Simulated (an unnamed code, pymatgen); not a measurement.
# What cell gives these lines?

A single-phase powder gives the lines below with Co Kα1 X-rays, λ = 1.78896 Å. Its formula is SbMo2N. Its calculated density is 9.04 g/cm³.

Calculated pattern (pymatgen): kinematic powder X-ray diffraction, neutral independent atoms without anomalous dispersion, Lorentz-polarisation factor of an unpolarised beam without monochromator, isotropic B of 1.23 Å² (Sb), 1.02 Å² (Mo) and 1.95 Å² (N). Listed are lines of intensity 1 or more between 10° and 90°.

| 2θ (°) | I |
| --- | --- |
| 33.273 | 2.4 |
| 36.076 | 25.7 |
| 37.061 | 1.5 |
| 44.273 | 100.0 |
| 50.866 | 12.8 |
| 63.936 | 11.2 |
| 64.867 | 20.9 |
| 72.171 | 1.3 |
| 76.529 | 2.6 |
| 81.909 | 14.1 |
| 86.798 | 14.8 |

Q: What are the crystal system, the lattice parameters and the possible space groups?

The lines index on hexagonal axes, where 1/d² = 4(h² + hk + k²)/(3a²) + l²/c². Least squares over the listed lines gives 4/(3a²) = 0.119836 and 1/c² = 0.006403 Å⁻².

```
2θ (°)  1/d² obs  hkl  1/d² calc
33.273   0.10245  004    0.10245
36.076   0.11984  100    0.11984
37.061   0.12624  101    0.12624
44.273   0.17747  103    0.17746
50.866   0.23051  006    0.23051
63.936   0.35035  106    0.35035
64.867   0.35951  110    0.35951
72.171   0.43359  107    0.43359
76.529   0.47935  200    0.47935
81.909   0.53697  203    0.53697
86.798   0.59002  116    0.59002
```

Cell: a = 3.3356 Å, c = 12.4970 Å; volume 120.4 Å³.

In the true structure no condition holds for general hkl: the lattice is primitive. Further conditions: hhl: l=2n (conditions on zones mark glide planes, those on rows screw axes). Absences alone leave P31c, P-31c, P6_3mc, P-62c and P6_3/mmc; intensities must choose among them.

Z = ρV/(1.6605 M) = 9.04 × 120.4/(1.6605 × 327.65) = 2.00, so Z = 2.

Structure used (SbMo₂N, P6_3/mmc (no. 194)):

| site | atom | x | y | z |
| --- | --- | --- | --- | --- |
| 2d | Sb | 2/3 | 1/3 | 1/4 |
| 4f | Mo | 1/3 | 2/3 | 0.0761 |
| 2a | N | 0 | 0 | 1/2 |

A made-up structure: cell and coordinates come from a PBE relaxation of a made-up starting structure.

What the underlying runs cost (SbMo2N), all on 4 threads of Intel Xeon Platinum 8375C at 2.90GHz (Ice Lake), shared host:

| program | run | level | atoms | k-mesh | cutoff | wall time |
| --- | --- | --- | --- | --- | --- | --- |
| pymatgen | X-ray powder pattern | – | – | – | – | 1.5 s |
| unnamed code | cell relaxation | PBE | 8 | 9×9×3 | 420 eV | 24 s |

[Logs are printed without paths, hosts, clocks, repeated set-up lines and the standing remarks that a program may print on its own settings, such as how far it seeks lower states.]

[A formula made up here can match a known compound.]
